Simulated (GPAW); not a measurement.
# Calculated records

```
! title: Alpha-Al2Se3 ferroelectric layer monolayer: simulated STM images
! method: GPAW, PAW setups; slab in vacuum (and 1 further level or step)
! program: GPAW 26.7.0
! settings of one run: mode pw, cutoff 400 eV, PBE, k mesh (9, 9), fermi-dirac smearing, smearing width 0.05 eV, nbands 200, dipole on, probe 4.8 Å, height 4 Å, vac 7 Å, STM (-1, 1) V
! cost: 2 runs, 9.7 min in all on 1 thread of Intel Xeon Platinum 8488C (Sapphire Rapids), shared host (the runs of this entry)
! notes: The levels nearest the Fermi level on the mesh lie 1.69 eV apart, so the slab is gapped there: the smearing puts the Fermi level inside the gap, and from either face the ionisation energy is the work function plus 0.85 eV. Both are Kohn-Sham levels on the mesh, and semilocal gaps are too small, so the affinity tends to come out too large and the ionisation energy too small. The images are of Tersoff-Hamann type: an s-wave tip, no tip-sample forces, heights closer than in a microscope. The relaxation of atoms and cell ran in a fully periodic cell without the dipole layer, so the atoms of this polar layer felt a small spurious field. The layer’s cell and atoms come from the relaxation; spin-orbit coupling and temperature are left out.
! work function, upper and lower face (Fermi level placed in the gap by the smearing): 5.632 and 3.877 eV
! ionisation energy from the upper face (highest filled level on the mesh): 6.48 eV
! electron affinity from the upper face (lowest empty Kohn-Sham level on the mesh): 4.79 eV
! dipole along the normal: -0.120 e Å
! corrugation at 1 V: 0.187 Å
CELL_PARAMETERS angstrom
3.78978 0.00000 0.00000
-1.89489 3.28205 0.00000
0.00000 0.00000 20.27190
ATOMIC_POSITIONS crystal
Se 0.00000 0.00000 0.34531
Al 0.33333 0.66667 0.40119
Se 0.33333 0.66667 0.51636
Al 0.66667 0.33333 0.59422
Se 0.00000 0.00000 0.65469
```

[Logs are printed without paths, hosts, clocks, repeated set-up lines and the standing remarks that a program may print on its own settings, such as how far it seeks lower states.]

[Hosts, paths, dates, database ids (printed as entryN), source tags and the programs' standing remarks are cut or masked in the printed files.]
